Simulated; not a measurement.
# Photoemission of the MXene W3C2 with S ends, part 2 of 5

Wanted: the XPS lines and the band structure of the MXene W3C2 with S ends. Spin–orbit coupling is left out of the bands throughout.

DFT, LDA, plane-wave PAW, default files, scalar-relativistic.

So far, work function, upper face (eV): step 2 (relaxing the atoms) 5.01.

## (3) Layer-resolved bands, DOS and potential

This is the main run. States are solved along the surface zone's path and weighed by where they lie along the normal, since photoemission sees the top layers.

Input file input.yaml:

```yaml
crystal:
  lattice:
    - [3.1140600411, 0.0, 0.0]
    - [-1.5570300206, 2.6968551045, 0.0]
    - [0.0, 0.0, 22.8]
  atoms:
    - { symbol: S, position: [0.6666666667, 0.3333333333, 0.6755894764] }
    - { symbol: W, position: [0.3333333333, 0.6666666667, 0.6043151447] }
    - { symbol: C, position: [0.0, 0.0, 0.552891709] }
    - { symbol: W, position: [0.6666666667, 0.3333333333, 0.5] }
    - { symbol: C, position: [0.3333333333, 0.6666666667, 0.447108291] }
    - { symbol: W, position: [0.0, 0.0, 0.3956848553] }
    - { symbol: S, position: [0.6666666667, 0.3333333333, 0.3244105236] }
kpoints:
  mp_grid: { grid: [12, 12, 1] }
scf:
  occupations: { method: fermi_dirac, width: 0.05 }
  n_extra_bands: 8
hamiltonian:
  xc: lda
  pseudopotentials: { kind: paw }
output:
  forces: true
  write_potential: true
  volumetric_format: []
  efg: { contact_densities: true }
  dos:
    projected: true
    de: 0.05
    e_range: [-30, 12]
    method: { smearing: { sigma: 0.15, scheme: gaussian } }
  eigenstates:
    kpoints:
      - [0.33333333, 0.33333333, 0.0]
      - [0.31666667, 0.31666667, 0.0]
      - [0.3, 0.3, 0.0]
      - [0.28333333, 0.28333333, 0.0]
      - [0.26666667, 0.26666667, 0.0]
      - [0.25, 0.25, 0.0]
      # [... 40 more points ...]
      - [0.36666667, 0.26666667, 0.0]
      - [0.35, 0.3, 0.0]
    e_range: [-8.0, 4.0]
    unfold:
      supercell_matrix: [[1, 0, 0], [0, 1, 0], [0, 0, 1]]
      layers:
        axis: 3
        edges: [0.148972, 0.421397, 0.421497, 0.578503, 0.578603, 0.851027]
```

The run is started by

```bash
> dft run input.yaml --threads 4 --pin off --max-ram 12288MiB --backend cpu --events-out ev --progress --plain --runs-dir out
```

Numbers of over 12 decimals in the logs are rounded to 6 here.

Output:

```text
[...]
W: output.efg is read without spin–orbit coupling, which moves field gradients at and beside such atoms by some per cent and up to a factor of two; PAW files take it under magnetization.noncollinear and magnetization.spin_orbit
[...]
Crystal: 7 atoms, lattice volume = 191.478 Å³
Basis set: ecut = 420 eV, 3713 PW (Γ)
Bands: 39, of which v1, the nominal top of the filled ones, is band 31 counted from 1 (30 counted from 0)
Symmetry: 12 space group operations
[...]
k-points: 19 of 144
[...]
SCF iter   1: F=—  HF=-32615.704408 eV  |F-HF|=—  |Δ(HF+E_count)|=         —  Δρ=7.33e-3  dr2=1.68e-1  ethr=1.77e-3  ⟨swp⟩=10.2  Hψ=4278  notcnv=0
[...]
SCF iter   7: F=-32615.677587 eV  HF=-32615.677587 eV  |F-HF|=5.09e-9  |Δ(HF+E_count)|=   1.45e-7  Δρ=2.94e-6  dr2=1.90e-8  ethr=1.61e-10  ⟨swp⟩=18.8  Hψ=7369  notcnv=0
SCF 1 converged in 7 iterations: F = -32615.677587 eV  dr2 = 1.90e-8
[...]
NSCF: frozen V_eff on 48 k-points
[...]
SCF converged after 7 iterations
Free energy (F): -32615.677587 eV
[...]
Internal energy: -32615.655628 eV  (E = F + TS)
E sigma→0 (E₀):  -32615.666607 eV
Entropy (-TS):   -0.021960 eV (-3.137 meV/atom)
Fermi energy:    5.479525 eV
[...]
--- Forces (eV/Å), atoms counted from 1 ---
  atom   1  S     -0.00000000     0.00000000     0.00012299
  atom   2  W      0.00000000     0.00000000     0.00149402
  atom   3  C      0.00000000    -0.00000000     0.00012590
  atom   4  W     -0.00000000     0.00000000     0.00000000
  atom   5  C     -0.00000000     0.00000000    -0.00012590
  atom   6  W     -0.00000000    -0.00000000    -0.00149402
  atom   7  S      0.00000000    -0.00000000    -0.00012299
  max |Σ_I F_I| component: 1.39e-17 eV/Å
--- PAW observables at the nuclei: V_zz in 10²¹ V/m², potentials from the cell's mean, atoms counted from 1 ---
  atom   1  S  V_zz =    -3.650704   η = 0.0000   by run symmetry: allowed
            electrostatic potential = -1631.809811 V   contact ρ = 19607.689501 e/Å³
  atom   2  W  V_zz =   -12.290243   η = 0.0000   by run symmetry: allowed
            electrostatic potential = -14799.139521 V   contact ρ = 8788644.182463 e/Å³
  atom   3  C  V_zz =    +0.340449   η = 0.0000   by run symmetry: allowed
            electrostatic potential = -412.587712 V   contact ρ = 851.756963 e/Å³
  atom   4  W  V_zz =    +5.042083   η = 0.0000   by run symmetry: allowed
            electrostatic potential = -14798.815047 V   contact ρ = 8788622.938436 e/Å³
  atom   5  C  V_zz =    +0.340449   η = 0.0000   by run symmetry: allowed
            electrostatic potential = -412.587712 V   contact ρ = 851.756963 e/Å³
  atom   6  W  V_zz =   -12.290243   η = 0.0000   by run symmetry: allowed
            electrostatic potential = -14799.139521 V   contact ρ = 8788644.182463 e/Å³
  atom   7  S  V_zz =    -3.650704   η = 0.0000   by run symmetry: allowed
            electrostatic potential = -1631.809811 V   contact ρ = 19607.689501 e/Å³
--- Band table (eV; the first three rows and the last of 19) ---
  k-point 0: bands = [... 27 lower, 3.1701, 3.4349, 4.3794, 4.3794, 4.8825, 4.8825, 5.6721, 6.0520, ... 4 higher]
  k-point 1: bands = [... 27 lower, 2.9973, 3.3884, 4.2946, 4.3106, 4.9891, 5.3161, 5.8414, 6.0819, ... 4 higher]
  k-point 2: bands = [... 27 lower, 2.7620, 2.9532, 4.1432, 4.2352, 5.1468, 5.9702, 5.9989, 6.2835, ... 4 higher]
  k-point 18: bands = [... 27 lower, 1.0362, 4.8072, 4.9623, 4.9623, 6.1032, 6.1032, 6.3262, 6.9937, ... 4 higher]
```

The job ended after 12 s (4 threads of Intel Xeon Platinum 8175M at 2.50GHz (Skylake/Cascade Lake), shared host; peak memory 0.73 GiB).

This step gave:

| Property | Result |
| --- | --- |
| zero of energy | Fermi level |
| share of occupied states in no projected shell | 0.009 of the occupied states in the window |
| DOS at the Fermi level | 2.562 states/eV/cell |

A(k,E), total over k along the path and E. Zero: Fermi level.

Ten even steps from '_' (0.0 eV⁻¹) to '@' (6.0 eV⁻¹), each cell a mean:
```
..--__----..::%%==..__--==--..__::--::++++**--..::====++--..
++..::____--....**====--::--==++****++++--..----==++::::==**
==%%==____..==--::******####**%%++==--::==**----::::++==::--
....--##==::::==****==......--..__..--::::____________****__
++______::..________--******==----::__--__________..--__::##
==++::____..--------..::--::..____..--__________..::______--
__..==++--________..++********##**++------------::______::__
______..==**++....::..________________________________--____
____________::++++==--++**++--::__________::----------______
________________::====**==********--------::________________
____________..++++==####%%##**####@@%%----==----..__________
__________++++..::**----::----..__..--******####%%==________
______::**::..----..::______::::..________..____..++**::____
..==##==__::++----==++::..::====::::______________..::++==..
**--..--++++..__--::____::..__::==..--______________::::::**
******==----::==::::--++**++--==++**==**++------------++##**
**##++--::..**##**::::::__::::..==**====++========----==++**
======**++%%%%**..++++______--==__..++**++##**##%%##**++**==
####%%%%%%**::..::....--..--..--++----==**++==++++##%%@@####
..__..----::__..------==%%++--::::--..::==++****++==--::__..
__::--..__::==::__..--::__::--..__::++++..____________..::__
**==------++++--::::__________::--::____::--________..--==**
```
Columns: k along the path (Å⁻¹) from 0 to 3.18; rows upwards: E (eV) from -7.7 to 1.40.

A(k,E), top over k along the path and E. Zero: Fermi level.

Ten even steps from '_' (0.01 eV⁻¹) to '@' (2.41 eV⁻¹), each cell a mean:
```
..--__....__::**--..__::::::____..::..====++::..::----==--__
++....____..____------::..::----========--__....::::..::==**
==##==______::::..--==========++==----..::::........::::::--
....--**==::::--++++--______::..__..::....____________==--__
--______::..________::++++++--::::::__..____________::__..==
::--..____..----::::..::--::________..__________....______..
____::--::________..==++****++++==--::::::........______..__
________::==--__..::..________________________________::____
____________..====------==----..__________..::::::::::______
________________::====++--==++****--------..________________
____________::**++--++++**++==****@@%%==--==----::__________
__________++++::::++::::..--::..__..--####**####@@++________
______--**::..==--....______::::..________..____..++##::____
::++##++..::++--::----::..::----::..______________..::++++::
##==..==**++..__::::____..____::--..::______________::::--##
**####++::::..--....::--++==::::--==------::::::::::--++##**
------::....======....::__..::__::++----==--------------::--
::::::==--++==--__----______::::____==**==++========--::::::
####++++++==..__..____::..::__::::....::--::::::::----**####
..____::::..__..........--....__..::__..::----------::..__..
__..::____..::..____....____..____..::::________________..__
::..........::......__________......____..::__________....::
```
Columns: k along the path (Å⁻¹) from 0 to 3.18; rows upwards: E (eV) from -7.7 to 1.40.

A(k,E), middle over k along the path and E. Zero: Fermi level.

Values in eV⁻¹, 12 rows by 16 columns, each cell a mean:
```
0.43 0.75 0.87 0.74 1.30 0.60 0.89 0.68 0.86 1.17 1.00 0.83 0.89 1.02 0.57 0.56
0.78 0.79 0.40 0.83 1.12 1.59 1.76 1.58 1.23 0.54 0.89 1.31 0.82 0.98 1.55 0.52
1.37 0.13 0.36 0.38 0.31 0.68 0.96 0.96 0.48 0.59 0.63 0.06 0.04 0.31 0.38 1.46
0.46 1.21 0.74 0.15 0.34 0.65 0.58 0.65 0.95 1.00 0.64 0.66 0.68 0.29 0.13 0.46
0.02 0.05 0.49 1.06 0.91 0.60 1.27 0.72 0.20 0.07 0.10 0.30 0.36 0.46 0.52 0.03
0.01 0.02 0.03 0.13 0.41 1.05 1.50 1.48 1.03 0.79 0.41 0.28 0.22 0.08 0.03 0.02
0.02 0.04 0.31 0.29 0.45 0.71 0.40 0.63 0.42 0.18 0.43 0.36 0.31 0.38 0.10 0.02
0.20 0.37 0.30 0.49 0.67 0.82 0.42 0.57 0.87 0.49 0.08 0.05 0.05 0.15 0.31 0.19
0.62 0.39 0.67 0.81 1.18 0.70 1.00 0.82 1.00 1.27 1.37 0.99 0.73 0.51 0.69 0.77
2.23 2.07 1.80 2.12 1.47 1.11 0.17 0.67 0.96 0.90 1.03 1.75 1.86 2.08 1.97 2.06
0.37 1.07 1.14 0.40 0.77 1.07 2.03 1.44 1.24 1.28 1.52 1.58 1.90 1.79 1.38 0.39
1.64 1.08 1.11 1.76 0.72 0.74 0.21 0.55 0.74 0.95 0.86 0.46 0.09 0.10 0.63 1.59
```
Columns: k along the path (Å⁻¹) from 0 to 3.18; rows upwards: E (eV) from -7.7 to 1.40.

Peaks of A(k,E) at the labelled points: for each region the eleven nearest the zero at most, each over 6 % of that point's highest, less those above the energy where the solved bands run out; weight and spread sum the levels within three half widths or 0.3 eV, so near peaks share levels. Peaks of the spectral function, the first 40 of 75 rows:

```tsv
point	weight on	E (eV)	A (1/eV)	weight near the peak	rms spread of levels (eV)
K	total	-6.42	12.68	2	0
K	total	-6	6.728	1	0
K	total	-5.56	12.77	2	0
K	total	-4.94	12.93	2	0
K	total	-4.46	11.09	2	0.02
K	total	-0.66	7.433	3	0.073
K	total	-0.52	13.36	3	0.073
K	total	0.62	13.03	3	0.105
K	total	0.84	6.979	3	0.105
K	top	-6.42	5.921	0.942	0
K	top	-6	1.149	0.16	0
K	top	-5.56	2.534	0.392	0
K	top	-4.94	5.043	0.781	0
K	top	-4.46	5.292	0.959	0.02
K	top	-0.66	1.146	0.665	0.061
K	top	-0.52	3.516	0.665	0.061
K	top	0.62	5.189	1.185	0.105
K	top	0.84	2.698	1.185	0.105
K	middle	-7.52	9.478	1.497	0
K	middle	-6.42	0.837	0.116	0
K	middle	-6	4.421	0.678	0
K	middle	-5.56	7.687	1.214	0
K	middle	-4.94	2.838	0.437	0
K	middle	-0.68	5.168	1.669	0.077
K	middle	-0.52	6.322	1.669	0.077
K	middle	0.62	2.639	0.627	0.107
K	middle	0.84	1.579	0.627	0.107
Γ	total	-5.1	12.53	2	0
Γ	total	-4.44	6.296	1	0
Γ	total	-3.04	16.64	3	0.021
Γ	total	-2.3	12.67	3	0.125
Γ	total	-2.04	6.855	3	0.125
Γ	total	-1.1	12.94	2	0
Γ	total	-0.6	12.9	2	0
Γ	total	0.2	6.568	1	0
Γ	total	0.58	12.67	2	0
Γ	total	1.34	7.39	3	0.079
Γ	top	-5.1	3.832	0.612	0
Γ	top	-4.44	2.184	0.348	0
Γ	top	-3.04	5.026	0.939	0.022
```

The DOS has structure finer than the step of the table below, so its rows give means over 1 eV, whole bins alone (the curve runs from -17.8 to 1.12 eV). Peaks (eV: height): total -6.1: 9.19, -5.6: 7.44, -5.1: 6.04, 0.5: 6.22; W 5d -6.2: 4.11, -5.6: 3.33, -5.1: 2.74, 0.5: 5.00; S 3p -5.6: 1.85, -5.0: 2.06, -4.3: 1.79, -3.6: 3.28; C 2p -7.4: 1.32, -6.1: 2.98, -2.3: 0.552, -1.4: 0.541; C 2s -12.7: 2.08.

* holds the states left over by the projection beside any projected weight of its own. Table of DOS by E, zero at the Fermi level; means over each step; 7 of 8 lines; values in states/eV/cell:

```tsv
E (eV)	total	W 5d	S 3p	C 2p	C 2s	S 3s	W 6s
-17	0	0	0	0	0	0	0
-16	0.147	1.9e-4	0.00236	8.5e-4	0.0228	0.0477	0.0725
-15	0.843	0.0168	0.0283	0.0129	0.0714	0.428	0.276
-14	2.74	0.419	0.0774	0.0364	0.309	1.54	0.328
-13	3.02	0.754	0.0289	0.0347	1.04	0.907	0.190
-12	1.25	0.262	0.00734	0.0148	0.730	0.127	0.0653
-11	0.00111	9.8e-5	5.8e-6	4.4e-6	7.5e-4	1.9e-4	1.9e-5
-10	0.0226	0.00866	0.00162	0.00834	1.3e-4	3.2e-4	0.00331
-9	0.900	0.353	0.0493	0.339	0.0206	0.0292	0.0986
-8	1.93	0.720	0.220	0.703	0.0336	0.0418	0.182
-7	3.24	1.25	0.555	1.10	0.0363	0.0697	0.175
-6	7.16	3.20	1.45	2.19	0.0675	0.0551	0.0310
-5	4.21	1.88	1.28	0.856	0.0230	0.0758	0.0217
-4	3.43	1.10	1.80	0.254	0.0250	0.131	0.0434
-3	3.23	1.13	1.70	0.189	0.0335	0.0810	0.0321
-2	2.03	0.853	0.740	0.353	0.0116	0.00935	0.0112
-1	2.52	1.65	0.378	0.393	0.0196	0.00893	0.0190
0	3.22	2.16	0.570	0.356	0.0268	0.0119	0.0268
```

Sums over each group's atoms; a table of it gives point samples, which can step over narrow peaks. Table of DOS of the group by E, zero at the Fermi level; 7 of 14 lines; values in states/eV:

```tsv
E (eV)	inner group: W 5d	layer 2: W 5d	other layers: W 5d	layer 1: S 3p	other layers: S 3p	layer 3: C 2p	inner group: C 2p
-17	0	0	0	0	0	0	0
-16	9.2e-6	1.7e-5	1.7e-5	7.0e-4	7.0e-4	1.2e-4	1.2e-4
-15	0.00301	0.00560	0.00560	0.0148	0.0148	0.00728	0.00728
-14	0.0501	0.143	0.143	0.0379	0.0379	0.0196	0.0196
-13	0.293	0.111	0.111	0.00957	0.00957	0.0155	0.0155
-12	0.0505	0.0601	0.0601	0.00291	0.00291	0.00520	0.00520
-11	0	0	0	0	0	0	0
-10	1.9e-5	1.0e-5	1.0e-5	3.8e-6	3.8e-6	1.9e-5	1.9e-5
-9	0.150	0.0841	0.0841	0.0250	0.0250	0.150	0.150
-8	0.258	0.236	0.236	0.0916	0.0916	0.355	0.355
-7	0.439	0.306	0.306	0.203	0.203	0.464	0.464
-6	1.16	1.16	1.16	0.777	0.777	1.28	1.28
-5	0.354	0.882	0.882	0.876	0.876	0.448	0.448
-4	0.223	0.239	0.239	0.604	0.604	0.0616	0.0616
-3	0.357	0.424	0.424	0.786	0.786	0.0734	0.0734
-2	0.361	0.225	0.225	0.350	0.350	0.192	0.192
-1	0.530	0.797	0.797	0.221	0.221	0.217	0.217
0	0.331	0.597	0.597	0.301	0.301	0.159	0.159
1	1.28	0.943	0.943	0.237	0.237	0.202	0.202
```

This run's widths, added to any smearing of the DOS itself: Gaussian 0.2 eV, Lorentzian 0.05 eV plus 0.03 an eV of depth. Table of intensity by binding energy, zero at the Fermi level; values in % of the maximum within 13 eV:

```tsv
binding energy (eV)	21.2 eV	60 eV	150 eV	1486.7 eV	8047.8 eV
-1	0.542	0.604	0.594	0.691	0.698
0	17.8	19.0	14.2	23.3	23.4
1	44.1	47.1	26.7	59.3	60.4
2	25.8	26.4	30.4	28.0	26.7
3	35.4	38.6	59.6	43.0	39.6
4	28.7	31.6	53.1	34.3	31.8
5	59.6	62.7	67.1	66.5	64.4
6	96.4	96.7	78.4	96.4	96.2
7	39.0	39.3	32.5	38.8	41.8
8	24.2	24.6	18.5	24.1	27.6
9	11.2	11.7	8.49	12.0	14.1
10	1.52	2.32	2.58	2.50	2.86
11	0.619	2.69	4.16	2.97	3.30
12	-	17.6	30.0	17.2	17.9
13	-	34.3	58.9	43.2	49.6
14	-	28.7	58.3	45.6	58.8
15	-	8.75	20.6	14.9	22.3
16	-	2.37	5.29	3.81	5.94
17	-	0.795	1.55	1.17	1.58
```

Maxima picked by a test of local sharpness, so broad peaks and shoulders can be missing; peaks within 0.45 eV of a curve's cut are left out. Valence peaks, by row, the first 40 of 42 rows:

```tsv
photon energy (eV)	binding energy (eV)	height (% of the maximum within 13 eV)	main shell	its share (%)
21.2	6.1	100	W 5d	55.05
21.2	4.35	37.27	W 5d	58.11
21.2	3.55	49.85	W 5d	47.55
21.2	2.4	32.28	W 5d	51.24
21.2	1.1	45.61	W 5d	78.64
21.2	0.35	39.36	W 5d	74.14
60	13.55	40.26	S 3s	48.6
60	12.65	39.62	C 2s	50.44
60	6.1	100	W 5d	59.97
60	4.35	40.41	W 5d	58.82
60	3.5	54.75	W 5d	48.31
60	2.4	33.37	W 5d	54.3
60	1.1	48.75	W 5d	81.42
60	0.35	41.42	W 5d	76.94
150	13.6	76.37	S 3s	70.93
150	12.65	64.09	C 2s	67.87
150	6.05	79.71	S 3p	56.14
150	5.6	73.76	S 3p	60.88
150	5	67.8	S 3p	71.21
150	4.3	58.42	S 3p	79.51
150	3.5	100	S 3p	83.75
150	2.4	47.3	S 3p	81.92
150	1.1	27.56	S 3p	51.96
150	0.4	28.08	S 3p	58.61
1487	13.6	61.79	S 3s	63.45
1487	12.75	43.11	W 5d	45.66
1487	6.1	100	W 5d	90.71
1487	5.6	87.2	W 5d	89.14
1487	4.35	45.36	W 5d	78.61
1487	3.5	56.45	W 5d	69.21
1487	2.45	34.03	W 5d	80.8
1487	1.1	61.78	W 5d	95.36
1487	0.35	51.23	W 5d	93.8
8048	13.6	76.4	S 3s	65.19
8048	7.35	41.65	W 5d	78.17
8048	6.1	100	W 5d	94.29
8048	5.6	86.32	W 5d	93.54
8048	4.35	42.89	W 5d	86.38
8048	3.5	50.71	W 5d	79.98
8048	2.45	31.22	W 5d	91.52
```

From the Fermi level. Planar mean, electrostatic potential against z:

```tsv
z (Å)	planar mean, electrostatic potential (eV)
0.0	5.01
0.5	5.01
1.0	5.01
1.5	5.01
2.0	5.01
2.5	5.01
3.0	5.01
3.5	5.01
4.0	5.01
4.5	5.00
5.0	4.98
5.5	4.86
6.0	4.33
6.5	1.69
7.0	-6.49
7.5	-9.29
8.0	-7.30
8.5	-12.9
9.0	-19.6
9.5	-14.7
10.0	-11.4
10.5	-11.0
11.0	-15.9
11.5	-19.3
12.0	-12.8
12.5	-11.4
13.0	-11.6
13.5	-17.7
14.0	-18.2
14.5	-8.94
15.0	-8.52
15.5	-8.92
16.0	-3.06
16.5	3.26
17.0	4.64
17.5	4.93
18.0	4.99
18.5	5.00
19.0	5.01
19.5	5.01
20.0	5.01
20.5	5.01
21.0	5.01
21.5	5.01
22.0	5.01
22.5	5.01
```

(Continued in part 3 of 5.)

[Logs are printed without paths, hosts, clocks, repeated set-up lines and the standing remarks that a program may print on its own settings, such as how far it seeks lower states.]

[Hosts, paths, dates, database ids (printed as entryN), source tags and the programs' standing remarks are cut or masked in the printed files.]

[Maps of the electrostatic potential energy from the program leave out the sawtooth potential of an applied field or a dipole correction, so their vacuum need not be flat; work functions include it.]
